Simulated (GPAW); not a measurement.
# Calculated records

```json
{"subject": "wurtzite (GaN)₁₋ₓ(AlN)ₓ at x = 0.25: the N K absorption edge", "lattice_ang": [[6.3395, 0.0, 0.0], [0.0, 5.4902, 0.0], [0.0, 0.0, 5.1342]], "atoms": [["Al", 0.997, 0.998, 0.999], ["N", 0.9995, 0.3194, 0.1176], ["Ga", 0.9982, 0.3295, 0.4999], ["N", 0.9909, 0.9945, 0.6329], ["Ga", 0.2479, 0.4996, 0.0014], ["N", 0.2408, 0.8396, 0.1167], ["Ga", 0.2475, 0.8362, 0.4999], ["N", 0.2498, 0.499, 0.6203], ["Ga", 0.5022, 0.9967, 0.0003], ["N", 0.5016, 0.3339, 0.1204], ["Ga", 0.5035, 0.3334, 0.5018], ["N", 0.5088, 0.9932, 0.6174], ["Ga", 0.7532, 0.5033, 0.0004], ["N", 0.7588, 0.8383, 0.1335], ["Al", 0.7525, 0.8345, 0.4995], ["N", 0.7521, 0.5131, 0.6184]], "method": "X-ray absorption from dipole matrix elements to empty bands, plane-wave PAW revPBE (and 2 further levels or steps)", "program": "GPAW 26.7.0", "settings_of_one_run": "absorber element N, edge K, core hole XCH, cutoff 500 eV, 3×3×3 k-mesh, smearing width 0.04 eV, charge keyword -1 e, hole distance 5.134 Å, k mesh spectrum 4×4×5, empty bands 93, core width tabulated 0.1163 eV", "cost": "6 runs, 6.7 min in all on 4 MPI ranks of Arm Neoverse V2, shared host (the runs of this entry)", "notes": "The holes are only 5.1 Å apart, so the shape is probably not converged with cell size; no larger cell was run here. The mesh is coarse (0.29 Å⁻¹ between points), so small maxima may be mesh ripples.", "results": {"absorber_and_edge": "N K, atom 2 of the ground-state input (counted from 1)", "surroundings": "1 Al at 1.87 Å, 2 Ga at 1.95 Å and 1 Ga at 1.96 Å (distorted tetrahedral)", "highest_intensity_below_16_ev": "5.1 eV above the zero, height 2.37", "photon_energy_of_the_zero_with_the_added_terms": "399.2 eV (raw 407.0 eV; uncertain by a few eV)"}}
```

[Logs are printed without paths, hosts, clocks, repeated set-up lines and the standing remarks that a program may print on its own settings, such as how far it seeks lower states.]

[Hosts, paths, dates, database ids (printed as entryN), source tags and the programs' standing remarks are cut or masked in the printed files.]

[Lists of maxima count a maximum above −3 eV only where it reaches 4 % of the highest in the window and stands out from its surroundings by 2 % of it (1.5 % where it reaches 55 %); shoulders and weaker maxima are passed over, and of the rest the first, up to two pre-edge ones and the few strongest are named.]
